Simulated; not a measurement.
# Polarity and tunnelling in HfN/GaN/Sc, part 2 of 3

Both polarities of the barrier in HfN/GaN/Sc, relaxed and compared. The lower electrode is HfN rock salt(111), the upper one Sc hcp(0001); the barrier is GaN zinc blende(111) (whole bilayers). In the first transport cell, after relaxation, the nearest pair of electrode and barrier is Hf–N at 2.11 Å, along the normal, at the lower face and Sc–Ga at 3.10 Å, at a slant, at the upper one. All share a net of side 3.203 Å, which strains the lower electrode by +0.0 %, the upper one by -3.5 % and the barrier by -0.4 %, against typed lattice constants near PBE's. The first steps treat the bulk electrodes alone.

PBE DFT, plane waves, PAW files (the session's first sound run).

So far, transmission at the Fermi level (a spin, zone mean): step 5 (the open system: T(E), polarity N face on the lower …) 0.00131.

**6. Conductance, polarity N face on the lower electrode, gap between the electrodes 13.26 Å**

The conductance needs T(E) within ten thermal energies of the Fermi level, on steps under 1.5 kT, and a finer mesh (30×30), since the current can rest on few wavevectors.

File input.yaml:

```yaml
crystal:
  lattice:
    - [3.203, 0.0, 0.0]
    - [-1.6015, 2.7738793683, 0.0]
    - [0.0, 0.0, 66.7724053534]
  atoms:
    - { symbol: Hf, position: [0.66666667, 0.33333333, 0.1048337253] }
    - { symbol: "N", position: [0.0, 0.0, 0.1245657987] }
    - { symbol: Hf, position: [0.33333333, 0.66666667, 0.1442978722] }
    - { symbol: "N", position: [0.66666667, 0.33333333, 0.1640299456] }
    - { symbol: Hf, position: [0.0, 0.0, 0.183762019] }
    - { symbol: "N", position: [0.33333333, 0.66666667, 0.2034940925] }
    - { symbol: Hf, position: [0.66666667, 0.33333333, 0.2232261659] }
    - { symbol: "N", position: [0.0, 0.0, 0.2429582393] }
    - { symbol: Hf, position: [0.33333333, 0.66666667, 0.2626903128] }
    - { symbol: "N", position: [0.66666667, 0.33333333, 0.2824223862] }
    - { symbol: Hf, position: [0.0, 0.0, 0.2996262268] }
    - { symbol: "N", position: [0.0, 0.0, 0.3312835974] }
    - { symbol: Ga, position: [0.33333333, 0.66666667, 0.3414829271] }
    - { symbol: "N", position: [0.33333333, 0.66666667, 0.370645375] }
    - { symbol: Ga, position: [0.66666667, 0.33333333, 0.3809927912] }
    - { symbol: "N", position: [0.66666667, 0.33333333, 0.4101037171] }
    - { symbol: Ga, position: [0.0, 0.0, 0.4204757605] }
    - { symbol: "N", position: [0.0, 0.0, 0.4496271557] }
    - { symbol: Ga, position: [0.33333333, 0.66666667, 0.4610489607] }
    - { symbol: Sc, position: [0.66666667, 0.33333333, 0.4982612882] }
    - { symbol: Sc, position: [0.0, 0.0, 0.537947613] }
    - { symbol: Sc, position: [0.66666667, 0.33333333, 0.5776385754] }
    - { symbol: Sc, position: [0.0, 0.0, 0.6173295378] }
    - { symbol: Sc, position: [0.66666667, 0.33333333, 0.6570205002] }
    - { symbol: Sc, position: [0.0, 0.0, 0.6967114626] }
    - { symbol: Sc, position: [0.66666667, 0.33333333, 0.736402425] }
    - { symbol: Sc, position: [0.0, 0.0, 0.7760933875] }
    - { symbol: Sc, position: [0.66666667, 0.33333333, 0.8157843499] }
    - { symbol: Sc, position: [0.0, 0.0, 0.8554753123] }
    - { symbol: Sc, position: [0.66666667, 0.33333333, 0.8951662747] }
kpoints:
  mp_grid: { grid: [12, 12, 1] }
scf:
  occupations: { method: fermi_dirac, width: 0.1 }
  max_iter: 150
hamiltonian:
  xc: pbe
output:
  transmission:
    kmesh: [30, 30]
    e_range: [-0.26, 0.27]
    de: 0.0375
    leads: [[4, 6], [24, 26]]
```

Run with:

```
$ dft run input.yaml --threads 4 --pin off --max-ram 10240MiB --backend cpu --events-out ev --progress --plain --runs-dir out
```

It took 5.8 min on 4 threads of Arm Neoverse V2, shared host; peak memory 3.8 GiB; 21 min of CPU time.

This step gave:

One spin. Table of transmission, zone mean by energy, zero at the Fermi level:

```csv
energy (eV),"transmission, zone mean"
-0.260,0.00143
-0.223,0.00143
-0.185,0.00137
-0.147,0.00135
-0.110,0.00133
-0.072,0.00133
-0.035,0.00138
0.003,0.00149
0.040,0.00157
0.077,0.00177
0.115,0.00200
0.152,0.00234
0.190,0.00206
0.228,0.00132
0.265,7.4e-4
```

One spin. Open channels, zone mean against energy, zero at the Fermi level:

```csv
energy (eV),lower lead,upper lead
-0.260,1.23,0.994
-0.223,1.27,1.08
-0.185,1.29,1.17
-0.147,1.29,1.22
-0.110,1.31,1.29
-0.072,1.36,1.33
-0.035,1.35,1.41
0.003,1.37,1.41
0.040,1.39,1.35
0.077,1.42,1.33
0.115,1.43,1.29
0.152,1.43,1.2
0.190,1.45,0.88
0.228,1.47,0.667
0.265,1.47,0.581
```

Transmission over k1 and k2. At 0.0025 eV from the Fermi level.

Values in units of 1e-3, 12 rows by 16 columns, each cell a mean:
```
1.1 1.3 2.3 1.7 1.0 0.8 2.2 1.9 1.0 1.4 1.1 0.5 0.9 0.7 0.7 1.3
1.6 2.5 4.6 5.7 0.6 0.1 1.1 5.7 4.3 2.6 1.4 0.3 0.3 0.1 0.2 0.6
1.6 1.3 3.8 5.2 2.2 0.5 0.4 2.1 6.0 3.6 0.8 1.6 1.2 0.5 0.3 1.1
1.4 0.6 0.1 0.4 1.6 1.5 0.5 0.9 2.1 0.6 0.1 0.4 1.2 0.9 0.4 0.7
1.7 2.3 1.6 0.4 0.6 0.5 0.0 0.0 0.3 0.4 0.4 0.3 1.5 2.9 1.6 1.3
0.8 1.8 5.6 5.3 2.3 1.2 0.0 0.0 0.0 0.0 0.8 2.0 4.7 6.6 2.1 0.9
1.1 1.3 2.8 5.7 1.9 1.0 0.4 0.0 0.0 0.0 0.2 0.9 1.4 4.3 3.9 1.8
1.2 1.1 1.4 1.4 0.3 0.2 0.4 0.8 0.6 0.1 0.7 0.8 0.4 0.1 0.7 1.5
1.6 0.3 0.3 1.5 1.3 0.4 0.3 2.0 2.6 0.7 0.7 2.0 2.0 0.9 0.3 1.3
1.4 0.6 0.1 0.4 1.2 1.0 2.5 6.0 7.0 1.5 0.2 0.4 4.1 7.6 3.8 1.6
1.3 0.5 0.2 0.4 0.2 0.6 1.6 1.8 2.8 3.8 0.6 0.3 1.4 4.2 2.3 1.7
0.8 1.3 0.9 1.4 1.4 1.0 1.4 1.0 0.7 1.8 1.4 1.5 1.5 1.7 1.7 0.9
```
Columns: k1 (b1) from -0.5 to 0.467; rows upwards: k2 (b2) from -0.5 to 0.467.

G = 1.3e12 S/m² (1/G = 0.764 Ω µm²). The largest error estimate is 64 %, from the leads' potential steps. In the worse lead the potential repeats within 97 meV, which the program flags as too much for a lead, so G carries that doubt. By hand, Landauer's formula with T at one energy: G = (e²/h) ΣT / A = 3.874e-5 S × 0.00299 / 8.885 Å² = 1.3e12 S/m², with T summed over both spins. The printed value averages T over the Fermi window and is 1.0 times this.

**7. Relaxing the interfaces, polarity Ga face on the lower electrode**

This step: PBE DFT, plane waves, PAW files.

System of this step: HfN/GaN/Sc. The cell holds 16 atoms: 6 N, 2 Hf, 4 Ga and 4 Sc. Cell: a = 3.203 Å, b = 3.203 Å, c = 41.266 Å, α = 90.0°, β = 90.0°, γ = 120.0°. Vacuum lies along c.

The new interface needs a relaxation of its own, since bond lengths at the faces set the dipole and the overlap. A short slab in vacuum serves: only the barrier and the layers next to it are taken over, and later cells can add or drop layers in the barrier's middle. The dipole correction removes the field that unlike faces would set up across the vacuum.

File input.yaml:

```yaml
crystal:
  lattice:
    - [3.203, 0.0, 0.0]
    - [-1.6015, 2.7738793683, 0.0]
    - [0.0, 0.0, 41.2659993447]
  atoms:
    - { symbol: "N", position: [0.0, 0.0, 0.1938642012] }
    - { symbol: Hf, position: [0.33333333, 0.66666667, 0.22555503] }
    - { symbol: "N", position: [0.66666667, 0.33333333, 0.2572458588] }
    - { symbol: Hf, position: [0.0, 0.0, 0.2889366875] }
    - { symbol: Ga, position: [0.33333333, 0.66666667, 0.3467956102] }
    - { symbol: "N", position: [0.0, 0.0, 0.3627599476] }
    - { symbol: Ga, position: [0.0, 0.0, 0.4106529598] }
    - { symbol: "N", position: [0.66666667, 0.33333333, 0.4266172972] }
    - { symbol: Ga, position: [0.66666667, 0.33333333, 0.4745103094] }
    - { symbol: "N", position: [0.33333333, 0.66666667, 0.4904746468] }
    - { symbol: Ga, position: [0.33333333, 0.66666667, 0.538367659] }
    - { symbol: "N", position: [0.0, 0.0, 0.5543319965] }
    - { symbol: Sc, position: [0.0, 0.0, 0.6139452383] }
    - { symbol: Sc, position: [0.33333333, 0.66666667, 0.6780087585] }
    - { symbol: Sc, position: [0.0, 0.0, 0.7420722786] }
    - { symbol: Sc, position: [0.33333333, 0.66666667, 0.8061357988] }
kpoints:
  mp_grid: { grid: [8, 8, 1] }
scf:
  occupations: { method: fermi_dirac, width: 0.1 }
  max_iter: 150
hamiltonian:
  xc: pbe
efield:
  axis: 3
  dipole_correction: true
relax:
  f_tol: 0.04
  max_steps: 90
output:
  forces: true
```

Wall time 76 s (4 threads); peak memory 1.2 GiB.

Relaxation path:

```csv
step,energy less that of the first step (eV),largest force component (eV/Å)
1,0.0000,6.0047
2,-1.7313,1.8779
3,-2.0673,0.9510
4,-2.1519,0.3000
5,-2.1582,0.3530
6,-2.1673,0.0473
7,-2.1674,0.0120
```

Forces are held to the 6 operations that the run works with; a distortion that breaks them can't arise in this run.

The atoms that moved most (Å):

```csv
atom,dx,dy,dz,length
N1,0.000,0.000,0.399,0.399
Sc16,0.000,0.000,-0.371,0.371
Sc14,0.000,0.000,-0.331,0.331
Sc15,0.000,0.000,-0.311,0.311
Sc13,0.000,0.000,-0.309,0.309
N3,0.000,0.000,0.243,0.243
Hf4,0.000,0.000,0.110,0.110
Hf2,0.000,0.000,-0.107,0.107
```

This step gave:

```
free energy  : -57429.4985 eV
Fermi energy : 6.385 eV
```

The largest force component on a free atom ends at 0.012 eV/Å. At one or more of this run's solves the program warned of density in the dipole ramp over its bound, where dipole, forces and levels can be off.

**8. The open system: T(E), polarity Ga face on the lower electrode, gap between the electrodes 12.99 Å**

This step: PBE DFT, plane waves, PAW files; ballistic transmission by layer matching between semi-infinite leads.

System of this step: HfN/GaN/Sc. The cell holds 30 atoms: 6 Hf, 9 N, 4 Ga and 11 Sc. Cell: a = 3.203 Å, b = 3.203 Å, c = 66.500 Å, α = 90.0°, β = 90.0°, γ = 120.0°. Regions: left electrode, 11 atoms (6 Hf and 5 N); barrier, 8 atoms (4 Ga and 4 N); right electrode, 11 atoms (11 Sc). Vacuum lies along c.

A wide window again for the changed junction, to set beside the first polarity.

File input.yaml:

```yaml
crystal:
  lattice:
    - [3.203, 0.0, 0.0]
    - [-1.6015, 2.7738793683, 0.0]
    - [0.0, 0.0, 66.4996724066]
  atoms:
    - { symbol: Hf, position: [0.66666667, 0.33333333, 0.1052636764] }
    - { symbol: "N", position: [0.0, 0.0, 0.1250766764] }
    - { symbol: Hf, position: [0.33333333, 0.66666667, 0.1448896763] }
    - { symbol: "N", position: [0.66666667, 0.33333333, 0.1647026763] }
    - { symbol: Hf, position: [0.0, 0.0, 0.1845156762] }
    - { symbol: "N", position: [0.33333333, 0.66666667, 0.2043286762] }
    - { symbol: Hf, position: [0.66666667, 0.33333333, 0.2241416761] }
    - { symbol: "N", position: [0.0, 0.0, 0.2439546761] }
    - { symbol: Hf, position: [0.33333333, 0.66666667, 0.263767676] }
    - { symbol: "N", position: [0.66666667, 0.33333333, 0.2835806759] }
    - { symbol: Hf, position: [0.0, 0.0, 0.301245526] }
    - { symbol: Ga, position: [0.33333333, 0.66666667, 0.3360997692] }
    - { symbol: "N", position: [0.0, 0.0, 0.3469954438] }
    - { symbol: Ga, position: [0.0, 0.0, 0.3764703139] }
    - { symbol: "N", position: [0.66666667, 0.33333333, 0.3864655147] }
    - { symbol: Ga, position: [0.66666667, 0.33333333, 0.4160538548] }
    - { symbol: "N", position: [0.33333333, 0.66666667, 0.4260179249] }
    - { symbol: Ga, position: [0.33333333, 0.66666667, 0.4556285828] }
    - { symbol: "N", position: [0.0, 0.0, 0.4655634403] }
    - { symbol: Sc, position: [0.0, 0.0, 0.4966200485] }
    - { symbol: Sc, position: [0.33333333, 0.66666667, 0.5360526125] }
    - { symbol: Sc, position: [0.0, 0.0, 0.5759063582] }
    - { symbol: Sc, position: [0.33333333, 0.66666667, 0.6157601039] }
    - { symbol: Sc, position: [0.0, 0.0, 0.6556138495] }
    - { symbol: Sc, position: [0.33333333, 0.66666667, 0.6954675952] }
    - { symbol: Sc, position: [0.0, 0.0, 0.7353213409] }
    - { symbol: Sc, position: [0.33333333, 0.66666667, 0.7751750865] }
    - { symbol: Sc, position: [0.0, 0.0, 0.8150288322] }
    - { symbol: Sc, position: [0.33333333, 0.66666667, 0.8548825779] }
    - { symbol: Sc, position: [0.0, 0.0, 0.8947363236] }
kpoints:
  mp_grid: { grid: [12, 12, 1] }
scf:
  occupations: { method: fermi_dirac, width: 0.1 }
  max_iter: 150
hamiltonian:
  xc: pbe
output:
  transmission:
    kmesh: [12, 12]
    e_range: [-2.5, 2.5]
    de: 0.1
    leads: [[4, 6], [24, 26]]
  dos: { projected: true, e_range: [-6, 5], de: 0.05 }
  write_potential: true
  write_density: true
  volumetric_format: npy
```

The job ended after 4.8 min (4 threads; peak memory 4.5 GiB).

This step gave:

* free energy: -136428.7267 eV
* Fermi energy: 10.78 eV
* transmission at the Fermi level (a spin, zone mean): 7.61e-4
* channels of the lower lead: 1.375
* channels of the upper lead: 1.417
* potential step in the lower lead: 90 meV
* potential step in the upper lead: 17.3 meV

One spin. The transmission, zone mean by energy, zero at the Fermi level:

```csv
energy (eV),"transmission, zone mean"
-2.50,9.8e-4
-2.30,0.0602
-2.20,0.0253
-2.00,0.00652
-1.80,0.0109
-1.70,0.0162
-1.60,0.00807
-1.50,0.00441
-1.30,0.00137
-1.10,1.9e-4
-0.90,3.4e-5
-0.80,2.3e-5
-0.60,5.4e-5
-0.40,5.1e-5
-0.30,9.4e-5
-0.10,4.6e-4
0.00,7.6e-4
0.10,8.7e-4
0.30,0.00122
0.40,0.00132
0.60,0.00131
0.80,0.00355
0.90,0.00375
1.10,0.00617
1.20,0.0253
1.30,0.0230
1.50,0.0202
1.60,0.0115
1.80,0.00574
2.00,0.00686
2.20,0.00875
2.30,0.00496
2.50,0.00248
```

One spin. Table of open channels, zone mean by energy, zero at the Fermi level:

```csv
energy (eV),lower lead,upper lead
-2.50,0.271,0.507
-2.30,0.396,0.590
-2.00,0.396,0.632
-1.80,0.521,0.625
-1.50,0.729,0.812
-1.30,0.729,0.771
-1.10,0.812,0.75
-0.80,0.979,0.562
-0.60,1.10,0.646
-0.40,1.19,0.660
-0.10,1.33,1.25
0.00,1.38,1.42
0.10,1.38,1.21
0.40,1.5,0.701
0.60,1.58,0.493
0.80,1.62,0.660
1.10,1.62,1.38
1.30,1.71,1.24
1.50,1.75,0.819
1.80,1.67,0.826
2.00,1.81,1.05
2.30,2.19,1.03
2.50,2.40,0.951
```

Transmission over k1 and k2. At 0.0000 eV from the Fermi level.

Values in units of 1e-3, 12 rows by 12 columns:
```
0.1 0.1 0.1 0.5 0.5 0.1 0.1 0.1 0.3 0.3 0.3 0.3
0.1 0.1 0.0 0.1 0.3 0.1 0.0 0.1 0.1 0.3 0.0 0.3
0.5 0.5 0.1 0.4 2.1 2.1 0.4 0.1 0.5 0.5 0.3 0.3
0.1 0.5 0.3 2.1 6.4 3.8 6.4 2.1 0.3 0.5 0.1 0.3
0.1 0.1 0.1 2.1 3.8 0.0 0.0 3.8 2.1 0.1 0.1 0.1
0.0 0.1 0.0 0.4 6.4 0.0 0.0 0.0 6.4 0.4 0.0 0.1
0.1 0.1 0.1 0.1 2.1 3.8 0.0 0.0 3.8 2.1 0.1 0.1
0.1 0.3 0.1 0.5 0.3 2.1 6.4 3.8 6.4 2.1 0.3 0.5
0.5 0.3 0.3 0.5 0.5 0.1 0.4 2.1 2.1 0.4 0.1 0.5
0.1 0.3 0.0 0.3 0.1 0.1 0.0 0.1 0.3 0.1 0.0 0.1
0.1 0.3 0.3 0.3 0.3 0.1 0.1 0.1 0.5 0.5 0.1 0.1
0.0 0.1 0.1 0.5 0.1 0.1 0.0 0.1 0.1 0.5 0.1 0.1
```
Columns: k1 (b1) from -0.5 to 0.417; rows upwards: k2 (b2) from -0.5 to 0.417.

Open channels of the lower lead over k1 and k2. At 0.0000 eV from the Fermi level.

Ten even steps from '0' (0.00) to '9' (3.00):
```
333663333333
333363333303
663366336633
366636366633
333669966333
333339993333
333366996633
333666363666
633663366336
330333336333
333333336633
333633333633
```
Columns: k1 (b1) from -0.5 to 0.417; rows upwards: k2 (b2) from -0.5 to 0.417.

Open channels of the upper lead over k1 and k2. At 0.0000 eV from the Fermi level.

Values, 12 rows by 12 columns:
```
2.00 2.00 1.00 2.00 2.00 1.00 2.00 2.00 2.00 2.00 2.00 2.00
2.00 1.00 1.00 1.00 1.00 1.00 1.00 1.00 2.00 2.00 0.00 2.00
2.00 2.00 1.00 1.00 1.00 1.00 1.00 1.00 2.00 2.00 2.00 2.00
2.00 2.00 1.00 1.00 1.00 1.00 1.00 1.00 1.00 2.00 2.00 2.00
2.00 1.00 1.00 1.00 1.00 0.00 0.00 1.00 1.00 1.00 1.00 2.00
2.00 2.00 1.00 1.00 1.00 0.00 0.00 0.00 1.00 1.00 1.00 2.00
2.00 2.00 1.00 1.00 1.00 1.00 0.00 0.00 1.00 1.00 1.00 1.00
2.00 2.00 2.00 2.00 1.00 1.00 1.00 1.00 1.00 1.00 1.00 2.00
2.00 2.00 2.00 2.00 2.00 1.00 1.00 1.00 1.00 1.00 1.00 2.00
2.00 2.00 0.00 2.00 2.00 1.00 1.00 1.00 1.00 1.00 1.00 1.00
2.00 2.00 2.00 2.00 2.00 2.00 2.00 1.00 2.00 2.00 1.00 2.00
2.00 2.00 2.00 2.00 2.00 2.00 2.00 2.00 2.00 2.00 2.00 2.00
```
Columns: k1 (b1) from -0.5 to 0.417; rows upwards: k2 (b2) from -0.5 to 0.417.

Projected DOS an atom over height of the atomic layer and energy from the Fermi level. Layers: Hf N Hf N Hf N Hf N Hf N Hf Ga N Ga N Ga N Ga N Sc Sc Sc Sc Sc Sc Sc Sc Sc Sc Sc; projections on atoms miss part of the total, and the computed bands can run out at the top of the range; a column is the mean of 2 neighbouring layers, the last of those left over.

Ten even steps from '_' (0.00 states/eV) to '@' (2.41 states/eV), each cell a mean:
```
::..........______::%%######@@
--..........______++##******++
............______==@@@@@@@@%%
..........::______--##******##
............________--------##
--__........______::####****##
--__....__________::******####
::__....__..______..==========
::____..__..______::==========
..________..______..----------
....______::....__..--------::
__________--::....::..........
____________..::::::..........
____________::::--==..........
____________::::::--..........
____________::--::::__________
__....______::::::::__________
::::::::....::::::..__________
::::::::........::..__________
++======--....::::..__________
==##******........____________
--++++++**..__________________
```
Columns: height of the atomic layer (Å) from 7.66 to 58.2 (not evenly spaced); rows upwards: energy from the Fermi level (eV) from -6 to 2.2.

At the Fermi level the transmission is 7.6e-4, as a zone mean for one spin on this coarse mesh. At the Fermi level the layers of this cell's barrier hold from 0.0035 to 0.077 states an eV and atom. In the worse lead the potential repeats within 90 meV, which the program flags as too much for a lead, so G carries that doubt.

[end of part 2 of 3]

[Logs are printed without paths, hosts, clocks, repeated set-up lines and the standing remarks that a program may print on its own settings, such as how far it seeks lower states.]

[Hosts, paths, dates, database ids (printed as entryN), source tags and the programs' standing remarks are cut or masked in the printed files.]
